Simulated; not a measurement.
# B and O on Ta(110), hollow start, 2x2 cell: work function, bands and core levels

Aim: how the adsorbate changes the work function, the valence spectrum and the core levels in B and O on Ta(110), hollow start, 2x2 cell.

Main program and level: unnamed code; DFT, PBE, plane-wave PAW, default files, scalar-relativistic.

## 1. The starting structure

The cell holds 4 atoms: 4 Ta. Cell: a = 3.310 Å, b = 2.867 Å, c = 22.022 Å, α = 90.0°, β = 90.0°, γ = 54.7°. It derives from Ta. Vacuum lies along c.

## 2. The clean face

The clean face is the reference for what the added atoms change.

Input file input.yaml:

```yaml
crystal:
  lattice:
    - [3.31, 0.0, 0.0]
    - [1.655, 2.3405234457, 0.0]
    - [0.0, 0.0, 22.0215703372]
  atoms:
    - { symbol: Ta, position: [0.0, 0.0, 0.659424833] }
    - { symbol: Ta, position: [0.5, 0.0, 0.553141611] }
    - { symbol: Ta, position: [0.0, 0.0, 0.446858389] }
    - { symbol: Ta, position: [0.5, 0.0, 0.340575167] }
kpoints:
  mp_grid: { grid: [16, 16, 1] }
scf:
  occupations: { method: fermi_dirac, width: 0.05 }
  n_extra_bands: 12
hamiltonian:
  xc: pbe
  pseudopotentials: { kind: paw }
output:
  forces: true
  write_potential: true
  volumetric_format: []
  dos:
    projected: true
    de: 0.05
    e_range: [-30, 12]
    method: { smearing: { sigma: 0.1, scheme: gaussian } }
efield:
  axis: 3
  dipole_correction: true
relax:
  f_tol: 0.03
  max_steps: 50
  constraints: [{ sites: [2, 3] }]
```

Run with:

```console
$ dft run input.yaml --threads 8 --pin off --max-ram 20480MiB --backend cpu --events-out ev --progress --plain --runs-dir out
```

Numbers of over 12 decimals in the logs are rounded to 6 here.

Log:

```text
scf.n_extra_bands = 12 over 26 filled bands (N_el = 52.0): the run solves 38 bands
Engine: dft, aarch64-unknown-linux-gnu
Pseudopotentials: kind: paw
Pseudopotential: Ta, paw, valence charge 13, recommended cutoff 420 eV (normal), Ta.paw
Functional definition: PBE
  parameter kappa = 0.804
  parameter beta = 0.066725
  exchange = pbe_x(kappa = kappa, mu = beta*pi^2/3)
  correlation = pbe_c(beta = beta)
Crystal: 4 atoms, lattice volume = 170.604 Å³
Basis set: ecut = 420 eV, 3347 PW (Γ), exchange–correlation on 48×40×300 points (8 copies of the dense FFT grid, shifted against one another)
Bands: 38, of which v1, the nominal top of the filled ones, is band 26 counted from 1 (25 counted from 0)
Symmetry: 4 space group operations
k-points: 73 of 256
Non-local potential: Ta, projectors of the file, l = 0: 3, l = 1: 2, l = 2: 2, l = 3: 1
PAW form: soft (Blöchl's): semilocal exchange-correlation on the pseudo side does not see the compensation charge
PAW one-centre angular grid: Ta, 590 points (default); XC on 64 Gauss nodes
Initial density: superposition of atomic densities (neutral atoms: chi_scale 0, normalization atom), corrected by the library's trained network
Initial wavefunctions: pseudopotential atomic-orbital guess
Functional: x = pbe(κ = 0.804, μ = 0.219515), c = pbe(β = 0.066725)
SCF iter   1: F=—  HF=-39726.741260 eV  |F-HF|=—  |Δ(HF+E_count)|=         —  Δρ=5.89e-3  dr2=1.22e0  ethr=1.77e-3  p=0.000 e·Å  D=1.55e-13 V/Å  ΔV_dip=-0.00 eV  dr2_dipole=2.81e-6  V_vac-E_F(+/−)=5.02/5.02 eV  ⟨swp⟩=6.7  Hψ=12199  notcnv=0  defer=47
efield: sawtooth ramp at fractional position 0.9500 (placed from the atoms, in the widest stretch of the axis that holds none; the zero of the levels goes with the place), width 0.1000; the density the first Hamiltonian is built on has a dipole p = 0.000 e·Å; the dipole correction subtracts the counter field D = 1.55e-13 V/Å, which shifts the + side's vacuum level by -0.00 eV against the − side's; the planar-averaged density in the ramp window peaks in size at 4.4e-5 e/Å³
preconditioner: auto → LDOS  [metal: Δε(μ)=0.021 eV  Ē_g=5.208 eV  σ=0.050 eV  W_gap=0.10  n_scr=14 (ndim 8)  ℏωp=12.7 eV  f_vac=0.489  D(μ)=5.66/eV (n_scr^D=36)  β→1.0]
SCF iter   2: F=—  HF=-39726.702352 eV  |F-HF|=—  |Δ(HF+E_count)|=   3.89e-2  Δρ=1.70e-3  dr2=9.06e-3  ethr=1.77e-3  p=0.000 e·Å  D=5.84e-6 V/Å  ΔV_dip=-0.00 eV  dr2_dipole=1.32e-6  V_vac-E_F(+/−)=4.85/4.85 eV  ⟨swp⟩=1.0  Hψ=3362  notcnv=0  defer=119
SCF iter   3: F=—  HF=-39726.702121 eV  |F-HF|=—  |Δ(HF+E_count)|=   2.31e-4  Δρ=5.26e-4  dr2=2.55e-3  ethr=1.74e-5  p=-0.000 e·Å  D=-3.85e-7 V/Å  ΔV_dip=0.00 eV  dr2_dipole=7.76e-8  V_vac-E_F(+/−)=4.87/4.87 eV  ⟨swp⟩=2.9  Hψ=5469  notcnv=0  defer=279
SCF iter   4: F=—  HF=-39726.702024 eV  |F-HF|=—  |Δ(HF+E_count)|=   9.71e-5  Δρ=1.36e-4  dr2=1.07e-4  ethr=4.90e-6  p=0.000 e·Å  D=2.06e-6 V/Å  ΔV_dip=-0.00 eV  dr2_dipole=4.67e-12  V_vac-E_F(+/−)=4.86/4.86 eV  ⟨swp⟩=2.4  Hψ=3582  notcnv=0  defer=279
iter 5 did not close the SCF: its close was put off for the readings that it lacked (scf_convergence_deferred on its scf_iter line)
SCF iter   5: F=-39726.702034 eV  HF=-39726.702033 eV  |F-HF|=8.39e-7  |Δ(HF+E_count)|=   8.87e-6  Δρ=3.38e-5  dr2=3.20e-6  ethr=2.06e-7  p=0.000 e·Å  D=1.15e-6 V/Å  ΔV_dip=-0.00 eV  dr2_dipole=4.43e-11  V_vac-E_F(+/−)=4.85/4.85 eV  ⟨swp⟩=2.2  Hψ=3361  notcnv=0  defer=279
SCF iter   6: F=-39726.702035 eV  HF=-39726.702035 eV  |F-HF|=1.40e-7  |Δ(HF+E_count)|=   2.24e-6  Δρ=1.28e-5  dr2=6.56e-7  ethr=6.16e-9  p=0.000 e·Å  D=6.23e-7 V/Å  ΔV_dip=-0.00 eV  dr2_dipole=1.67e-11  V_vac-E_F(+/−)=4.85/4.85 eV  ⟨swp⟩=15.2  Hψ=24231  notcnv=0
SCF 1 converged in 6 iterations: F = -39726.702035 eV  dr2 = 6.56e-7
  greatest PAW one-centre occupation: 0.999 electrons in one spin orbital (limit 2), on the Ta atom at site 3 (counted from 0), in its partial waves of l = 0
relax step   1: F+E_penalty+E_count = -39726.70203505 eV  Δ(F+E_penalty+E_count) = +0.000e0 eV  max|allowed force component| = 4.476e-1 eV/Å  Δτ_max = 0.0000 Å  (6 SCF iters, dr2 threshold 2.25e-5 eV, accepted)
Initial density: handed on by an earlier stage of this run
Initial wavefunctions: those handed on with the density
iter 1 solved again at ethr=2.35e-3 eV; its pass at ethr=3.10e-3 eV (dr2=1.22e0 eV) is discarded
SCF iter   1: F=—  HF=-39726.781910 eV  |F-HF|=—  |Δ(HF+E_count)|=         —  Δρ=1.08e-2  dr2=1.17e0  ethr=2.35e-3  p=0.000 e·Å  D=4.37e-7 V/Å  ΔV_dip=-0.00 eV  dr2_dipole=4.43e-3  V_vac-E_F(+/−)=4.89/4.89 eV  ⟨swp⟩=1.0  Hψ=10552  notcnv=0  defer=236
efield: sawtooth ramp at fractional position 0.9500 (handed on by an earlier solve), width 0.1000; the density the first Hamiltonian is built on has a dipole p = 0.000 e·Å; the dipole correction subtracts the counter field D = 4.37e-7 V/Å, which shifts the + side's vacuum level by -0.00 eV against the − side's; the planar-averaged density in the ramp window peaks in size at 1.8e-5 e/Å³
preconditioner: auto → LDOS  [metal: Δε(μ)=0.003 eV  Ē_g=5.351 eV  σ=0.050 eV  W_gap=0.02  n_scr=14 (ndim 8)  ℏωp=12.7 eV  f_vac=0.497  D(μ)=5.15/eV (n_scr^D=20)  β→1.0]
SCF iter   2: F=—  HF=-39726.719536 eV  |F-HF|=—  |Δ(HF+E_count)|=   6.24e-2  Δρ=6.41e-3  dr2=3.17e-1  ethr=2.25e-3  p=0.015 e·Å  D=1.55e-2 V/Å  ΔV_dip=-0.34 eV  dr2_dipole=1.94e-3  V_vac-E_F(+/−)=4.50/4.84 eV  ⟨swp⟩=2.9  Hψ=4149  notcnv=0  defer=236
SCF iter   3: F=—  HF=-39726.683834 eV  |F-HF|=—  |Δ(HF+E_count)|=   3.57e-2  Δρ=1.89e-3  dr2=2.57e-2  ethr=6.10e-4  p=0.007 e·Å  D=6.93e-3 V/Å  ΔV_dip=-0.15 eV  dr2_dipole=1.18e-3  V_vac-E_F(+/−)=4.71/4.86 eV  ⟨swp⟩=3.2  Hψ=5026  notcnv=0  defer=265
SCF iter   4: F=—  HF=-39726.680060 eV  |F-HF|=—  |Δ(HF+E_count)|=   3.77e-3  Δρ=4.25e-4  dr2=6.83e-4  ethr=4.94e-5  p=0.007 e·Å  D=7.51e-3 V/Å  ΔV_dip=-0.17 eV  dr2_dipole=3.01e-5  V_vac-E_F(+/−)=4.70/4.86 eV  ⟨swp⟩=2.7  Hψ=4707  notcnv=0  defer=268
SCF iter   5: F=—  HF=-39726.680083 eV  |F-HF|=—  |Δ(HF+E_count)|=   2.28e-5  Δρ=1.24e-4  dr2=8.34e-5  ethr=1.31e-6  p=0.007 e·Å  D=7.48e-3 V/Å  ΔV_dip=-0.16 eV  dr2_dipole=1.08e-5  V_vac-E_F(+/−)=4.70/4.86 eV  ⟨swp⟩=2.2  Hψ=3340  notcnv=0  defer=268
SCF iter   6: F=—  HF=-39726.680099 eV  |F-HF|=—  |Δ(HF+E_count)|=   1.58e-5  Δρ=3.85e-5  dr2=1.88e-5  ethr=2.41e-8  p=0.007 e·Å  D=7.30e-3 V/Å  ΔV_dip=-0.16 eV  dr2_dipole=6.77e-6  V_vac-E_F(+/−)=4.70/4.86 eV  ⟨swp⟩=19.3  Hψ=25524  notcnv=0
SCF iter   7: F=-39726.680101 eV  HF=-39726.680102 eV  |F-HF|=9.11e-7  |Δ(HF+E_count)|=   2.76e-6  Δρ=1.30e-5  dr2=1.50e-6  ethr=2.41e-8  p=0.007 e·Å  D=7.23e-3 V/Å  ΔV_dip=-0.16 eV  dr2_dipole=4.41e-8  V_vac-E_F(+/−)=4.70/4.86 eV  ⟨swp⟩=12.6  Hψ=20716  notcnv=0
SCF 2 converged in 7 iterations: F = -39726.680101 eV  dr2 = 1.50e-6
  greatest PAW one-centre occupation: 1.000 electrons in one spin orbital (limit 2), on the Ta atom at site 0 (counted from 0), in its partial waves of l = 0
relax step   2: F+E_penalty+E_count = -39726.68010080 eV  Δ(F+E_penalty+E_count) = +2.193e-2 eV  max|allowed force component| = 8.236e-1 eV/Å  Δτ_max = 0.1931 Å  (7 SCF iters, dr2 threshold 1.25e-5 eV, rejected (line search))
iter 1 solved again at ethr=7.51e-4 eV; its pass at ethr=3.10e-3 eV (dr2=3.90e-1 eV) is discarded
SCF iter   1: F=—  HF=-39726.755644 eV  |F-HF|=—  |Δ(HF+E_count)|=         —  Δρ=5.79e-3  dr2=3.75e-1  ethr=7.51e-4  p=0.007 e·Å  D=7.23e-3 V/Å  ΔV_dip=-0.16 eV  dr2_dipole=4.91e-4  V_vac-E_F(+/−)=4.68/4.84 eV  ⟨swp⟩=1.2  Hψ=9241  notcnv=0  defer=265
efield: sawtooth ramp at fractional position 0.9500 (handed on by an earlier solve), width 0.1000; the density the first Hamiltonian is built on has a dipole p = 0.007 e·Å; the dipole correction subtracts the counter field D = 7.23e-3 V/Å, which shifts the + side's vacuum level by -0.16 eV against the − side's; the planar-averaged density in the ramp window peaks in size at 9.4e-6 e/Å³
preconditioner: auto → LDOS  [metal: Δε(μ)=0.025 eV  Ē_g=5.245 eV  σ=0.050 eV  W_gap=0.12  n_scr=14 (ndim 8)  ℏωp=12.7 eV  f_vac=0.493  D(μ)=5.25/eV (n_scr^D=28)  β→1.0]
SCF iter   2: F=—  HF=-39726.734564 eV  |F-HF|=—  |Δ(HF+E_count)|=   2.11e-2  Δρ=3.31e-3  dr2=7.10e-2  ethr=7.21e-4  p=-0.003 e·Å  D=-2.66e-3 V/Å  ΔV_dip=0.06 eV  dr2_dipole=9.61e-3  V_vac-E_F(+/−)=4.92/4.86 eV  ⟨swp⟩=2.8  Hψ=3966  notcnv=0  defer=266
SCF iter   3: F=—  HF=-39726.725568 eV  |F-HF|=—  |Δ(HF+E_count)|=   9.00e-3  Δρ=1.04e-3  dr2=8.95e-3  ethr=1.37e-4  p=0.003 e·Å  D=3.09e-3 V/Å  ΔV_dip=-0.07 eV  dr2_dipole=6.76e-4  V_vac-E_F(+/−)=4.79/4.86 eV  ⟨swp⟩=2.5  Hψ=4672  notcnv=0  defer=270
SCF iter   4: F=—  HF=-39726.724444 eV  |F-HF|=—  |Δ(HF+E_count)|=   1.12e-3  Δρ=2.44e-4  dr2=4.43e-4  ethr=1.72e-5  p=0.003 e·Å  D=2.69e-3 V/Å  ΔV_dip=-0.06 eV  dr2_dipole=9.94e-5  V_vac-E_F(+/−)=4.80/4.86 eV  ⟨swp⟩=2.1  Hψ=3340  notcnv=0  defer=270
SCF iter   5: F=—  HF=-39726.724443 eV  |F-HF|=—  |Δ(HF+E_count)|=   8.04e-7  Δρ=8.28e-5  dr2=4.48e-5  ethr=8.52e-7  p=0.003 e·Å  D=2.77e-3 V/Å  ΔV_dip=-0.06 eV  dr2_dipole=2.73e-6  V_vac-E_F(+/−)=4.80/4.86 eV  ⟨swp⟩=2.0  Hψ=3333  notcnv=0  defer=270
SCF iter   6: F=—  HF=-39726.724334 eV  |F-HF|=—  |Δ(HF+E_count)|=   1.09e-4  Δρ=1.98e-5  dr2=1.98e-6  ethr=8.62e-8  p=0.003 e·Å  D=2.92e-3 V/Å  ΔV_dip=-0.06 eV  dr2_dipole=5.16e-7  V_vac-E_F(+/−)=4.80/4.86 eV  ⟨swp⟩=2.0  Hψ=3535  notcnv=0  defer=270
SCF iter   7: F=—  HF=-39726.724334 eV  |F-HF|=—  |Δ(HF+E_count)|=   3.79e-7  Δρ=5.95e-6  dr2=1.71e-7  ethr=3.81e-9  p=0.003 e·Å  D=2.96e-3 V/Å  ΔV_dip=-0.07 eV  dr2_dipole=7.09e-9  V_vac-E_F(+/−)=4.80/4.86 eV  ⟨swp⟩=2.5  Hψ=4384  notcnv=0  defer=270
SCF iter   8: F=-39726.724334 eV  HF=-39726.724334 eV  |F-HF|=2.26e-9  |Δ(HF+E_count)|=   8.52e-8  Δρ=1.67e-6  dr2=1.80e-8  ethr=1.92e-10  p=0.003 e·Å  D=3.00e-3 V/Å  ΔV_dip=-0.07 eV  dr2_dipole=1.91e-11  V_vac-E_F(+/−)=4.79/4.86 eV  ⟨swp⟩=16.5  Hψ=21436  notcnv=0
SCF 3 converged in 8 iterations: F = -39726.724334 eV  dr2 = 1.80e-8
relax step   3: F+E_penalty+E_count = -39726.72433416 eV  Δ(F+E_penalty+E_count) = -2.230e-2 eV  max|allowed force component| = 2.027e-2 eV/Å  Δτ_max = 0.0955 Å  (8 SCF iters, accepted)
NSCF: frozen V_eff on 73 k-points
the band table was solved once a step of the walk had ended and its energy, with any forces and stress, was formed, with the checks that follow a solve (13878 applications of the Hamiltonian). They found nothing against the state; the energy, forces and stress were not computed again (output.eigenvalues in the input reference)
WARN: The output density's exchange-correlation potential varies sharply where the density is thin. Do not read a vacuum level from v_tot or v_xc, or from such a field of the output density. On a cell that repeats whose density bears no net charge and no dipole along the vacuum's axis use v_es (v_loc + v_h of the components); under efield.dipole_correction with no amplitude use v_es + v_field, which holds any externa [...]
SCF converged after 8 iterations
Free energy (F): -39726.724334 eV
Harris-Foulkes:  -39726.724334 eV  (|F-HF|=2.26e-9)
Internal energy: -39726.681452 eV  (E = F + TS)
E sigma→0 (E₀):  -39726.702893 eV
Entropy (-TS):   -0.042882 eV (-10.721 meV/atom)
Fermi energy:    5.290179 eV
Dipole field:    D = 0.002992 V/Å  (p = 0.002821 e·Å, saw-weighted, corrected)
Work function:   Φ+ = 4.7948 eV   Φ− = 4.8607 eV
Levels:          The Fermi level and band energies are counted from a zero that moves with the ramp; work functions are not
--- Per-component energies (eV) ---
  E_band       = -1113.534408
  E_kinetic    = 1457.861146
  E_local      = -42247.429408  (includes V_loc(G=0)·N_el)
  E_nonlocal   = 59.619798
  E_hartree    = 20439.310092
  E_xc         = -870.177074
  E_vxc        = -811.295176  (∫ρ·V_xc dr)
  E_paw        = -33585.911834  (= ΣΔE_a)
  E_vpaw       = -450.894263  (= ΣTr[D̂ρ^β])
  E_aug_tail   = 0.000572  (compensation charges beyond the density's cutoff)
  E_efield     = 0.000004  (sawtooth field / dipole correction)
  E_vefield    = 0.003661  (∫n·V_field dr)
  E_ewald      = 15020.045251
  E_smearing   = -0.042882  (= −TS)
  E_closure    = -0.000000  (closes the sum)
  Σ components = -39726.724334   (vs F -39726.724334, Δ=0.00e0)
--- Forces (eV/Å), atoms counted from 1 ---
  atom   1  Ta     0.00000000     0.00000000     0.02027356
  atom   2  Ta     0.00000000    -0.00000000    -0.01148253
  atom   3  Ta     0.00000000    -0.00000000    -0.46748629
  atom   4  Ta     0.00000000     0.00000000     0.45872247
  max |Σ_I F_I| component: 2.72e-5 eV/Å
--- Band table (eV; the first three rows and the last of 73) ---
  k-point 0: bands = [... 22 lower, 4.7882, 5.0032, 5.1144, 5.6802, 5.7221, 5.8677, 6.3114, 6.5660, ... 8 higher]
  k-point 1: bands = [... 22 lower, 4.7965, 5.1463, 5.1564, 5.6066, 5.8198, 5.8825, 6.2195, 6.2712, ... 8 higher]
  k-point 2: bands = [... 22 lower, 4.8581, 5.0399, 5.3916, 5.5289, 5.6027, 5.9124, 6.0532, 6.3325, ... 8 higher]
  k-point 72: bands = [... 22 lower, 4.0229, 4.4821, 4.5083, 4.6812, 5.4757, 5.5239, 5.7528, 7.5447, ... 8 higher]
--- Relaxed structure (3 steps of the walk, 2 accepted, 0 SCFs on fresh bases) ---
  F+E_penalty+E_count = -39726.72433416 eV   max|allowed force component| = 2.027e-2 eV/Å
  atoms:
    - { symbol: Ta, position: [1.1327938433639588e-18, -2.2655876867279176e-18, 0.655087] }
    - { symbol: Ta, position: [0.5, 0, 0.553215] }
    - { symbol: Ta, position: [0.0, 0.0, 0.446858389] }
    - { symbol: Ta, position: [0.5, 0.0, 0.340575167] }
```

Elapsed: 14 s, on 8 threads of Arm Neoverse V2, shared host; peak memory 0.65 GiB; 1.8 min of CPU time.

The steps of the relaxation:

```csv
step,energy less that of the first step (eV),largest force component (eV/Å)
1,0.0000,0.4476
2,0.0219,0.8236
3,-0.0223,0.0203
```

Relaxation step 2 was tried and not accepted.

Forces are held to the 4 operations that the run works with; a distortion that breaks them can't arise in this run.

The atoms that moved most (Å):

```csv
atom,dx,dy,dz,length
Ta1,0.000,0.000,-0.096,0.096
```

Final coordinates:

```xyz
4
Lattice="3.3100 0.0000 0.0000 1.6550 2.3405 0.0000 0.0000 0.0000 22.0216" Properties=species:S:1:pos:R:3
Ta    0.0000    0.0000   14.4260
Ta    1.6550    0.0000   12.1827
Ta    0.0000    0.0000    9.8405
Ta    1.6550    0.0000    7.5000
```

Numbers from this step:

| Property | Result |
| --- | --- |
| free energy | -39726.7243 eV |
| energy at zero smearing | -39726.7029 eV |
| smearing term TS | 0.04288 eV |
| Fermi energy | 5.290 eV |
| symmetry operations | 4 |
| zero of energy | Fermi level |
| share of occupied states in no projected shell | 0.018 of the occupied states in the window |
| DOS at the Fermi level | 5.109 states/eV/cell |
| work function, upper face | 4.795 eV |
| work function, lower face | 4.861 eV |

The DOS has structure finer than the step of the table below, so its rows give means over 0.5 eV, whole bins alone (the curve runs from -9.18 to 3.83 eV). Peaks (eV: height): total -2.88: 4.94, -1.48: 7.95, -0.28: 7.33, 2.62: 4.95; Ta 5d -2.88: 4.14, -1.48: 7.65, -0.28: 6.18, 2.62: 4.46; Ta 6s -4.88: 0.797, -4.17: 1.16, -3.67: 1.05, -0.17: 0.751; Ta 6p* -0.17: 0.434, 1.23: 0.423, 2.12: 0.271, 2.73: 0.272.

* holds the states left over by the projection beside any projected weight of its own. Table of DOS by E, zero at the Fermi level; means over each step; values in states/eV/cell:

```csv
E (eV),total,Ta 5d,Ta 6s,Ta 6p*
-8.0,4.1e-5,0,4.1e-5,0
-7.5,0.0967,4.2e-4,0.0952,0.00107
-7.0,0.215,0.00210,0.209,0.00385
-6.5,0.290,0.00927,0.273,0.00733
-6.0,0.478,0.0303,0.434,0.0137
-5.5,0.525,0.0515,0.456,0.0175
-5.0,0.811,0.158,0.626,0.0267
-4.5,1.21,0.436,0.738,0.0341
-4.0,2.34,1.38,0.906,0.0478
-3.5,3.00,2.09,0.848,0.0623
-3.0,4.10,3.33,0.677,0.0865
-2.5,2.88,2.51,0.304,0.0679
-2.0,1.85,1.71,0.0906,0.0454
-1.5,5.99,5.73,0.123,0.136
-1.0,6.52,6.03,0.284,0.205
-0.5,6.51,5.62,0.595,0.298
0.0,5.61,4.72,0.538,0.352
0.5,3.43,2.78,0.302,0.347
1.0,2.68,2.12,0.191,0.378
1.5,2.73,2.35,0.169,0.208
2.0,3.21,2.83,0.174,0.213
2.5,3.96,3.53,0.195,0.236
3.0,4.38,3.98,0.166,0.231
3.5,4.66,4.32,0.124,0.214
```

This run's widths, added to any smearing of the DOS itself: Gaussian 0.6 eV, Lorentzian 0.2 eV plus 0.03 an eV of depth. The intensity by binding energy, zero at the Fermi level; values in % of the maximum within 13 eV:

```csv
binding energy (eV),21.2 eV,150 eV,1486.7 eV,5414.7 eV,8047.8 eV
-1.0,2.85,2.97,2.86,2.92,2.99
-0.5,9.28,9.76,9.27,9.49,9.73
0.0,49.5,52.3,49.3,50.4,51.7
0.5,91.9,96.1,90.6,91.7,93.3
1.0,99.8,99.2,99.4,99.5,99.7
1.5,83.3,79.9,84.1,83.8,83.3
2.0,46.2,45.6,46.5,46.6,46.8
2.5,44.4,45.4,46.2,47.8,49.2
3.0,47.8,51.0,50.9,54.0,56.9
3.5,35.6,41.4,39.1,43.2,47.3
4.0,22.5,29.2,26.3,31.1,35.7
4.5,11.3,18.3,14.4,18.8,23.2
5.0,4.96,11.1,7.31,10.9,14.4
5.5,2.50,7.51,4.38,7.30,10.2
6.0,1.51,5.69,3.06,5.52,7.96
6.5,0.942,3.79,2.05,3.83,5.59
7.0,0.625,2.53,1.41,2.66,3.90
7.5,0.458,1.50,0.892,1.58,2.27
8.0,0.358,0.720,0.511,0.747,0.983
8.5,0.295,0.464,0.367,0.477,0.585
9.0,0.248,0.357,0.296,0.366,0.436
```

The planar mean, electrostatic potential oscillates, so the rows of the table below give means over windows of 1 Å about each position, cut where the curve ends. Its maxima inside the range that stand out by 2 % of the span (Å: eV): 8.7: -1.26, 11.0: -1.24, 13.4: -2.26. Its minima: 7.5: -19.7, 9.8: -19.5, 12.2: -19.5, 14.4: -19.6.

From the Fermi level. Planar mean, electrostatic potential against z; means over each step:

```csv
z (Å),"planar mean, electrostatic potential (eV)"
0,4.84
1,4.86
2,4.86
3,4.86
4,4.83
5,4.58
6,2.14
7,-11.7
8,-11.5
9,-5.89
10,-15.8
11,-3.65
12,-15.6
13,-6.60
14,-12.8
15,-10.4
16,2.50
17,4.56
18,4.77
19,4.79
20,4.79
21,4.80
```

The spectra weight each projected shell by its atomic cross section (Dirac–Hartree–Slater) and angular factor, for linear light with the analyser at 0° from the polarisation. Broadening, on top of any smearing of the DOS itself: a Gaussian of 0.6 eV and a Lorentzian of 0.2 eV plus 0.03 times the binding energy (full widths), Fermi edge at 20 K. Each atom is damped by exp[−depth/(λ cos θ)], θ = 75° from the normal, λ from the universal curve. The files freeze Ta 4f, so the spectra stop above those lines. Curves are cut 10 eV under the photon energy, above any shell that the free atom's threshold puts out of reach, or at the lower edge of the window: 9.2 eV at 21.2 eV, 9.2 eV at 150 eV, 9.2 eV at 1486.7 eV, 9.2 eV at 5414.7 eV and 9.2 eV at 8047.8 eV. Dipole terms alone, which is rough above 3 keV; no background, satellites or final-state effects.

Share of each shell in the spectrum's area (%), by photon energy:

```csv
shell,21.2 eV,150 eV,1486.7 eV,5414.7 eV,8047.8 eV
Ta 6s,0.0,13.5,4.8,11.6,17.6
Ta 5d,99.6,86.3,94.9,87.8,81.5
```

Cross sections used, in Mb an electron:

```csv
shell,21.2 eV,150 eV,1486.7 eV,5414.7 eV,8047.8 eV
Ta 6s,0.025,0.0056,2.3e-4,2.4e-5,1.1e-5
Ta 5d,5.2,0.0093,0.0012,5.2e-5,1.6e-5
```

At the Fermi level the DOS is 5.11 states/eV a cell, and on the broadened curves Ta 5d holds 84 % of the total there.

[end of part 1 of 5]

[Logs are printed without paths, hosts, clocks, repeated set-up lines and the standing remarks that a program may print on its own settings, such as how far it seeks lower states.]

[Hosts, paths, dates, database ids (printed as entryN), source tags and the programs' standing remarks are cut or masked in the printed files.]

[Maps of the electrostatic potential energy from the program leave out the sawtooth potential of an applied field or a dipole correction, so their vacuum need not be flat; work functions include it.]
